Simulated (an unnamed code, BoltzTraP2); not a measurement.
## PbO (invented, zincblende type): deformation potentials from strained cells

Aim: how do the band edges of PbO (invented, zincblende type) move and split under small strains? The cell was relaxed beforehand at this level; its volume lies 48.4 % over that of the starting entry.

Calculated with the unnamed code; DFT PBE, scalar-relativistic, plane waves, PAW.

**1. Starting point**

Symmetry: F-43m, No. 216, cubic system. The conventional cell has a = 5.663 Å, b = 5.663 Å, c = 5.663 Å, α = 90.00°, β = 90.00°, γ = 90.00°. Nearest to Pb lie 4 O at 2.45 Å. Nearest to O lie 4 Pb at 2.45 Å. Farther neighbours and most contacts between anions are not listed.

**2. Tight relaxation**

The runs that follow take small differences, which need a base closer to rest than an ordinary relaxation gives.

Input file input.yaml:

```yaml
crystal:
  lattice:
    - [0.0, 2.8313267974, 2.8313267974]
    - [2.8313267974, 0.0, 2.8313267974]
    - [2.8313267974, 2.8313267974, 0.0]
  atoms:
    - { symbol: Pb, position: [0.0, 0.0, 0.0] }
    - { symbol: O, position: [0.75, 0.75, 0.75] }
kpoints:
  mp_grid: { grid: [12, 12, 12] }
hamiltonian:
  xc: pbe
scf:
  occupations: { method: fixed }
output:
  forces: true
  stress: true
  eigenvalues: true
relax:
  adjacent_minimum: "off"
  f_tol: 0.001
  max_steps: 60
  cell: { stress_tol: 0.01 }
```

Command:

```sh
> dft run input.yaml --threads 2 --pin off --max-ram 5120MiB --backend cpu --events-out ev --progress --plain --runs-dir out
```

Numbers of over 12 decimals in the logs are rounded to 6 here.

The program printed:

```text
Engine: dft, aarch64-unknown-linux-gnu
Pseudopotentials: kind: paw
Pseudopotential: Pb, paw, valence charge 14, recommended cutoff 420 eV (normal), Pb.paw
Pseudopotential: O, paw, valence charge 6, recommended cutoff 420 eV (normal), O.paw
Functional definition: PBE
  parameter kappa = 0.804
  parameter beta = 0.066725
  exchange = pbe_x(kappa = kappa, mu = beta*pi^2/3)
[...]
--- Relaxed structure (3 steps of the walk, 3 accepted, 1 SCFs on fresh bases) ---
  F+E_penalty+E_count = -12473.16245997 eV   max|allowed force component| = 5.921e-16 eV/Å   (the final SCF, on the basis selected at the relaxed cell)
  cell:  # Å, volume = 45.4220 Å³
    - [0, 2.831905, 2.831905]
    - [2.831905, 0, 2.831905]
    - [2.831905, 2.831905, 0]
  atoms:
    - { symbol: Pb, position: [0, 0, 0] }
    - { symbol: O, position: [0.75, 0.75, 0.75] }
[key lines of the parts left out:]
SCF converged after 6 iterations
Free energy (F): -12473.162460 eV
Fermi energy:    7.293162 eV
P = ⅓ Tr σ = 0.0017 GPa (0.017 kbar)
```

Elapsed: 9.5 s, on 2 threads of Arm Neoverse V2, shared host; peak memory 0.35 GiB; 19 s of CPU time.

Little changed from the start: no atom moved by 0.005 Å and no cell edge by 0.1 %.

This step gave:

| Quantity | Value |
| --- | --- |
| free energy | -12473.1625 eV |
| pressure | 0.001682 GPa |
| energy per atom | -6236.5812 eV |
| volume per atom | 22.71 Å³ |
| VBM k | 0.25, -0.5, -0.25 |
| CBM k | 0, -0.5, -0.5 |
| gap on the ground-state mesh | 0.5211 eV |
| direct gap on the ground-state mesh | 0.7011 eV |

**3. Curvature at the band edges**

The curvature is taken from levels at small steps around each extremum, in 13 directions and at two step lengths.

Input file input.yaml:

```yaml
crystal:
  lattice:
    - [0.0, 2.8319046313, 2.8319046313]
    - [2.8319046313, 0.0, 2.8319046313]
    - [2.8319046313, 2.8319046313, 0.0]
  atoms:
    - { symbol: Pb, position: [0.0, 0.0, 0.0] }
    - { symbol: O, position: [0.75, 0.75, 0.75] }
kpoints:
  mp_grid: { grid: [12, 12, 12] }
hamiltonian:
  xc: pbe
scf:
  occupations: { method: gaussian, width: 0.01 }
  n_extra_bands: 8
output:
  eigenvalues: true
  eigenstates:
    kpoints:
      - [0.0, -0.5, -0.5]
      - [0.0, -0.496394307, -0.496394307]
      - [0.003605693, -0.5, -0.496394307]
      - [0.003605693, -0.496394307, -0.5]
      - [0.00254961, -0.49745039, -0.49490078]
      - [-0.00254961, -0.49745039, -0.5]
      - [0.00254961, -0.49490078, -0.49745039]
      - [-0.00254961, -0.5, -0.49745039]
      [... 98 more points cut here ...]
checkpoint:
  read: start.run
  write: ck
  compress: false
  write_wavefunctions: false
  write_every: 100000
```

The program printed:

```text
Warning: checkpoint.read: basis.xc_grid differs: saved 2, current 1 (points along each axis for each point of the dense box; where the key is left out runs that use forces, runs that use the stress, dielectric runs by a finite field, finite-displacement phonons, runs of phonons.displacement_patterns under a GGA or a meta-GGA, phonons by method: dfpt, dielectric runs by the response, runs on support functions, runs on [...]
[...]
--- Band table (eV; the first three rows and the last of 72) ---
  k-point 0: bands = [... 6 lower, 0.4761, 5.1694, 5.1694, 5.1694, 12.4735, 12.4735, 12.4735, 15.2792, ... 4 higher]
  k-point 1: bands = [... 6 lower, 0.4240, 5.1371, 5.1371, 5.1934, 11.8926, 12.5050, 12.5050, 15.9391, ... 4 higher]
  k-point 2: bands = [... 6 lower, 0.2766, 5.0509, 5.0509, 5.2427, 10.9718, 12.5778, 12.5778, 16.6717, ... 4 higher]
  k-point 71: bands = [... 6 lower, -0.3718, 3.6459, 3.7077, 7.2932, 9.7603, 10.5294, 12.4419, 15.9339, ... 4 higher]
[key lines of the parts left out:]
SCF converged after 2 iterations
Free energy (F): -12473.162474 eV
Fermi energy:    7.553781 eV
```

The job ended after 6 s (2 threads; peak memory 0.34 GiB; 12 s of CPU time).

This step gave:

- gap: 0.5211 eV
- least direct gap at the extrema: 0.7011 eV

Principal masses from central differences at 0.008 and 0.03 1/Å; none where several bands meet, where no mass tensor could be fitted or where the gap at the point is too small for a parabola. Band extrema:

```csv
band,point,k1,k2,k3,valleys in the zone,degeneracy,E - E_VBM (eV),direct gap there (eV),m1 (m_e),m2 (m_e),m3 (m_e),DOS mass of one valley (m_e),conductivity mass (m_e),non-parabolicity (1/eV)
conduction,X,0,-0.5,-0.5,3,1,0.5211,0.7011,0.387,0.391,0.391,0.39,0.39,-
valence,W,0.25,-0.5,-0.25,6,1,0,2.467,0.73,0.73,3,1.17,0.977,-
```

The refined gap is 0.521 eV, within a few meV of the value on the ground-state mesh. Spin–orbit coupling is left out, and with these heavy atoms it can move the edges and change the masses.

**4. Strained cell: uniform, +0.5 %**

Uniform scaling of the cell gives the volume potentials and the stiffness against it.

The cell differs from the one that the last finished run ended in (a 4.005 → 4.025 Å, b 4.005 → 4.025 Å, c 4.005 → 4.025 Å).

Input file input.yaml:

```yaml
crystal:
  lattice:
    - [0.0, 2.8460641544, 2.8460641544]
    - [2.8460641544, 0.0, 2.8460641544]
    - [2.8460641544, 2.8460641544, 0.0]
  atoms:
    - { symbol: Pb, position: [0.0, 0.0, 0.0] }
    - { symbol: O, position: [0.75, 0.75, 0.75] }
kpoints:
  mp_grid: { grid: [8, 8, 8] }
hamiltonian:
  xc: pbe
scf:
  occupations: { method: gaussian, width: 0.01 }
  n_extra_bands: 6
output:
  forces: true
  stress: true
  eigenvalues: true
  eigenstates:
    kpoints:
      - [0.0, 0.5, 0.5]
      - [0.5, 0.0, 0.5]
      - [0.5, 0.5, 0.0]
      - [-0.25, 0.5, 0.25]
      - [0.5, -0.25, 0.25]
      - [-0.25, 0.25, 0.5]
  write_potential: true
  volumetric_format: npy
```

The program printed:

```text
[...]
Crystal: 2 atoms, lattice volume = 46.107 Å³
Basis set: ecut = 420 eV, 893 PW (Γ), exchange–correlation on 54×54×54 points (8 copies of the dense FFT grid, shifted against one another)
Bands: 16, of which v1, the nominal top of the filled ones, is band 10 counted from 1 (9 counted from 0)
Symmetry: 24 space group operations
[...]
k-points: 29 of 512 (time reversal used)
[...]
k-point 0: bands = [... 6 lower, 0.2775, 5.0297, 5.0297, 5.0297, 12.2252, 12.2252, 12.2252, 14.9965, ... 2 higher]
  k-point 1: bands = [... 6 lower, 0.1687, 4.9608, 4.9608, 5.0737, 11.1891, 12.2894, 12.2894, 16.1258, ... 2 higher]
  k-point 2: bands = [... 6 lower, -0.1130, 4.8024, 4.8024, 5.1103, 10.0650, 12.3941, 12.3941, 16.2801, ... 2 higher]
  k-point 28: bands = [... 6 lower, -0.5241, 3.5373, 3.5950, 7.0866, 9.5737, 10.2990, 12.2160, 15.6826, ... 2 higher]
[key lines of the parts left out:]
SCF converged after 6 iterations
Free energy (F): -12473.160522 eV
Fermi energy:    7.365412 eV
P = ⅓ Tr σ = -0.9034 GPa (-9.034 kbar)
```

The job ended after 1.7 s (2 threads; peak memory 0.3 GiB; 3.2 s of CPU time).

From the run's Fermi level; bands 1 to 10 are filled. Levels at the listed points:

| k1 | k2 | k3 | band 8 (eV) | band 9 (eV) | band 10 (eV) | band 11 (eV) | band 12 (eV) | band 13 (eV) |
| --- | --- | --- | --- | --- | --- | --- | --- | --- |
| 0 | 0.5 | 0.5 | -3.499 | -3.499 | -0.4594 | 0.2787 | 5.425 | 5.425 |
| 0.5 | 0 | 0.5 | -3.499 | -3.499 | -0.4594 | 0.2787 | 5.425 | 5.425 |
| 0.5 | 0.5 | 0 | -3.499 | -3.499 | -0.4594 | 0.2787 | 5.425 | 5.425 |
| -0.25 | 0.5 | 0.25 | -3.828 | -3.77 | -0.2788 | 2.208 | 2.934 | 4.851 |
| 0.5 | -0.25 | 0.25 | -3.828 | -3.77 | -0.2788 | 2.208 | 2.934 | 4.851 |
| -0.25 | 0.25 | 0.5 | -3.828 | -3.77 | -0.2788 | 2.208 | 2.934 | 4.851 |

The pressure is -0.90 GPa.

The run ends at a pressure of -0.90 GPa.

**5. Strained cell: uniform, -0.5 %**

The opposite sign, so that central differences cancel the even orders.

The cell differs from the one that the last finished run ended in (a 4.025 → 3.985 Å, b 4.025 → 3.985 Å, c 4.025 → 3.985 Å).

input.yaml, as its differences from that of step 4:

```diff
@@ -2,5 +2,5 @@
   lattice:
-    - [0.0, 2.8460641544, 2.8460641544]
-    - [2.8460641544, 0.0, 2.8460641544]
-    - [2.8460641544, 2.8460641544, 0.0]
+    - [0.0, 2.8177451081, 2.8177451081]
+    - [2.8177451081, 0.0, 2.8177451081]
+    - [2.8177451081, 2.8177451081, 0.0]
   atoms:
```

The program printed:

```text
[...]
Crystal: 2 atoms, lattice volume = 44.744 Å³
Basis set: ecut = 420 eV, 893 PW (Γ), exchange–correlation on 54×54×54 points (8 copies of the dense FFT grid, shifted against one another)
Bands: 16, of which v1, the nominal top of the filled ones, is band 10 counted from 1 (9 counted from 0)
Symmetry: 24 space group operations
[...]
k-points: 29 of 512 (time reversal used)
[...]
k-point 0: bands = [... 6 lower, 0.6785, 5.3125, 5.3125, 5.3125, 12.7263, 12.7263, 12.7263, 15.5685, ... 2 higher]
  k-point 1: bands = [... 6 lower, 0.5566, 5.2413, 5.2413, 5.3657, 11.6577, 12.7932, 12.7932, 16.7070, ... 2 higher]
  k-point 2: bands = [... 6 lower, 0.2398, 5.0762, 5.0762, 5.4262, 10.4940, 12.9008, 12.9008, 16.7660, ... 2 higher]
  k-point 28: bands = [... 6 lower, -0.2176, 3.7572, 3.8231, 7.5054, 9.9508, 10.7643, 12.6714, 16.1911, ... 2 higher]
[key lines of the parts left out:]
SCF converged after 6 iterations
Free energy (F): -12473.160491 eV
Fermi energy:    7.746809 eV
P = ⅓ Tr σ = 0.9732 GPa (9.732 kbar)
```

It took 1.6 s on 2 threads; peak memory 0.3 GiB; 3.1 s of CPU time.

From the run's Fermi level; bands 1 to 10 are filled. Levels at the listed points:

```csv
k1,k2,k3,band 8 (eV),band 9 (eV),band 10 (eV),band 11 (eV),band 12 (eV),band 13 (eV)
0,0.5,0.5,-3.645,-3.645,-0.4208,0.2413,5.564,5.564
0.5,0,0.5,-3.645,-3.645,-0.4208,0.2413,5.564,5.564
0.5,0.5,0,-3.645,-3.645,-0.4208,0.2413,5.564,5.564
-0.25,0.5,0.25,-3.99,-3.924,-0.2414,2.204,3.018,4.925
0.5,-0.25,0.25,-3.99,-3.924,-0.2414,2.204,3.018,4.925
-0.25,0.25,0.5,-3.99,-3.924,-0.2414,2.204,3.018,4.925
```

The pressure is 0.97 GPa.

The run ends at a pressure of 0.97 GPa.

**6. Strained cell: along z, +0.5 %**

A stretch along z lowers the symmetry: it can split degenerate edges and shift valleys on the z axis against those on x and y.

The cell differs from the one that the last finished run ended in (a 3.985 → 4.015 Å, b 3.985 → 4.015 Å, c 3.985 → 4.005 Å).

input.yaml, as its differences from that of step 5:

```diff
@@ -2,5 +2,5 @@
   lattice:
-    - [0.0, 2.8177451081, 2.8177451081]
-    - [2.8177451081, 0.0, 2.8177451081]
-    - [2.8177451081, 2.8177451081, 0.0]
+    - [0.0, 2.8319046313, 2.8460641544]
+    - [2.8319046313, 0.0, 2.8460641544]
+    - [2.8319046313, 2.8319046313, 0.0]
   atoms:
```

The program printed:

```text
[...]
Crystal: 2 atoms, lattice volume = 45.649 Å³
Basis set: ecut = 420 eV, 893 PW (Γ), exchange–correlation on 54×54×54 points (8 copies of the dense FFT grid, shifted against one another)
Bands: 16, of which v1, the nominal top of the filled ones, is band 10 counted from 1 (9 counted from 0)
Symmetry: 8 space group operations
[...]
k-points: 59 of 512 (time reversal used)
[...]
k-point 0: bands = [... 6 lower, 0.4096, 5.1135, 5.1273, 5.1273, 12.3854, 12.3854, 12.4007, 15.1847, ... 2 higher]
  k-point 1: bands = [... 6 lower, 0.2966, 5.0475, 5.0582, 5.1700, 11.3434, 12.4535, 12.4577, 16.3174, ... 2 higher]
  k-point 2: bands = [... 6 lower, 0.0035, 4.8860, 4.8988, 5.2140, 10.2061, 12.5554, 12.5670, 16.4405, ... 2 higher]
  k-point 58: bands = [... 6 lower, -0.4900, 3.9557, 3.9557, 7.0548, 7.7592, 12.9743, 12.9743, 13.6455, ... 2 higher]
[key lines of the parts left out:]
SCF converged after 6 iterations
Free energy (F): -12473.162246 eV
Fermi energy:    7.491350 eV
P = ⅓ Tr σ = -0.3066 GPa (-3.066 kbar)
```

Elapsed: 3.1 s, on 2 threads; peak memory 0.33 GiB; 6.1 s of CPU time.

From the run's Fermi level; bands 1 to 10 are filled. Levels at the listed points:

| k1 | k2 | k3 | band 8 (eV) | band 9 (eV) | band 10 (eV) | band 11 (eV) | band 12 (eV) | band 13 (eV) |
| --- | --- | --- | --- | --- | --- | --- | --- | --- |
| 0 | 0.5 | 0.5 | -3.554 | -3.551 | -0.4533 | 0.2652 | 5.438 | 5.491 |
| 0.5 | 0 | 0.5 | -3.554 | -3.551 | -0.4533 | 0.2652 | 5.438 | 5.491 |
| 0.5 | 0.5 | 0 | -3.536 | -3.536 | -0.4365 | 0.2679 | 5.483 | 5.483 |
| -0.25 | 0.5 | 0.25 | -3.88 | -3.822 | -0.2653 | 2.21 | 2.974 | 4.861 |
| 0.5 | -0.25 | 0.25 | -3.88 | -3.822 | -0.2653 | 2.21 | 2.974 | 4.861 |
| -0.25 | 0.25 | 0.5 | -3.884 | -3.821 | -0.2719 | 2.2 | 2.936 | 4.903 |

At this level the gap is 0.53 eV on the k-mesh of the self-consistent run, which can miss the band edges.

**7. Strained cell: along z, -0.5 %**

The same strain reversed: the difference of the two runs gives the linear term.

The cell differs from the one that the last finished run ended in (a 4.015 → 3.995 Å, b 4.015 → 3.995 Å, γ 59.8 → 60.2°).

input.yaml, as its differences from that of step 6:

```diff
@@ -2,4 +2,4 @@
   lattice:
-    - [0.0, 2.8319046313, 2.8460641544]
-    - [2.8319046313, 0.0, 2.8460641544]
+    - [0.0, 2.8319046313, 2.8177451081]
+    - [2.8319046313, 0.0, 2.8177451081]
     - [2.8319046313, 2.8319046313, 0.0]
```

The program printed:

```text
[...]
Crystal: 2 atoms, lattice volume = 45.195 Å³
Basis set: ecut = 420 eV, 893 PW (Γ), exchange–correlation on 54×54×54 points (8 copies of the dense FFT grid, shifted against one another)
Bands: 16, of which v1, the nominal top of the filled ones, is band 10 counted from 1 (9 counted from 0)
Symmetry: 8 space group operations
[...]
k-points: 59 of 512 (time reversal used)
[...]
k-point 0: bands = [... 6 lower, 0.5432, 5.2123, 5.2123, 5.2262, 12.5471, 12.5627, 12.5627, 15.3753, ... 2 higher]
  k-point 1: bands = [... 6 lower, 0.4259, 5.1413, 5.1513, 5.2673, 11.4996, 12.6216, 12.6255, 16.5111, ... 2 higher]
  k-point 2: bands = [... 6 lower, 0.1211, 4.9771, 4.9899, 5.3192, 10.3491, 12.7240, 12.7362, 16.6024, ... 2 higher]
  k-point 58: bands = [... 6 lower, -0.3514, 4.0109, 4.0109, 7.1719, 7.8704, 13.1227, 13.1227, 13.7782, ... 2 higher]
[key lines of the parts left out:]
SCF converged after 6 iterations
Free energy (F): -12473.162298 eV
Fermi energy:    7.619184 eV
P = ⅓ Tr σ = 0.3190 GPa (3.190 kbar)
```

It took 3 s on 2 threads; peak memory 0.33 GiB; 5.8 s of CPU time.

From the run's Fermi level; bands 1 to 10 are filled. Levels at the listed points:

| k1 | k2 | k3 | band 8 (eV) | band 9 (eV) | band 10 (eV) | band 11 (eV) | band 12 (eV) | band 13 (eV) |
| --- | --- | --- | --- | --- | --- | --- | --- | --- |
| 0 | 0.5 | 0.5 | -3.592 | -3.589 | -0.4298 | 0.2537 | 5.496 | 5.549 |
| 0.5 | 0 | 0.5 | -3.592 | -3.589 | -0.4298 | 0.2537 | 5.496 | 5.549 |
| 0.5 | 0.5 | 0 | -3.608 | -3.608 | -0.4473 | 0.2512 | 5.503 | 5.503 |
| -0.25 | 0.5 | 0.25 | -3.938 | -3.873 | -0.2579 | 2.201 | 2.975 | 4.913 |
| 0.5 | -0.25 | 0.25 | -3.938 | -3.873 | -0.2579 | 2.201 | 2.975 | 4.913 |
| -0.25 | 0.25 | 0.5 | -3.933 | -3.874 | -0.2513 | 2.211 | 3.014 | 4.87 |

The run ends at a pressure of 0.32 GPa.

**8. Strained cell: shear along [111], +0.5 %**

A shear along [111] gives the trigonal potential and C44. The ions follow it, since the sublattices can shift against each other.

The cell differs from the one that the last finished run ended in (a 3.995 → 4.025 Å, b 3.995 → 4.025 Å, c 4.005 → 4.025 Å, α 59.9 → 59.3°, β 59.9 → 59.3°, γ 60.2 → 59.3°).

input.yaml, the sections that differ from step 7:

```yaml
crystal:
  lattice:
    - [0.0283190463, 2.8460641544, 2.8460641544]
    - [2.8460641544, 0.0283190463, 2.8460641544]
    - [2.8460641544, 2.8460641544, 0.0283190463]
  atoms:
    - { symbol: Pb, position: [0.0, 0.0, 0.0] }
    - { symbol: O, position: [0.75, 0.75, 0.75] }
relax:
  adjacent_minimum: "off"
  f_tol: 0.002
  max_steps: 30
# kpoints, hamiltonian, scf, output: as in step 7
```

The program printed:

```text
[...]
k-point 64: bands = [... 6 lower, -0.4636, 4.7464, 4.7464, 5.2145, 9.6855, 12.7570, 12.7570, 16.0799, ... 2 higher]
--- Relaxed structure (3 steps of the walk, 3 accepted, 0 SCFs on fresh bases) ---
  F+E_penalty+E_count = -12473.16281141 eV   max|allowed force component| = 1.549e-4 eV/Å
  atoms:
    - { symbol: Pb, position: [-0.000682643, -0.000682643, -0.000682643] }
    - { symbol: O, position: [0.750683, 0.750683, 0.750683] }
[key lines of the parts left out:]
SCF converged after 5 iterations
Free energy (F): -12473.162811 eV
Fermi energy:    7.555656 eV
P = ⅓ Tr σ = -0.0076 GPa (-0.076 kbar)
```

Run time: 7.9 s. Hardware: 2 threads; peak memory 0.36 GiB; 15 s of CPU time.

(Part 1 of 2 ends here.)

[Launcher and loader lines and one remark on files are left out of these logs.]

[Logs are printed without paths, hosts, clocks, repeated set-up lines and the standing remarks that a program may print on its own settings, such as how far it seeks lower states.]

[Hosts, paths, dates, database ids (printed as entryN), source tags and the programs' standing remarks are cut or masked in the printed files.]
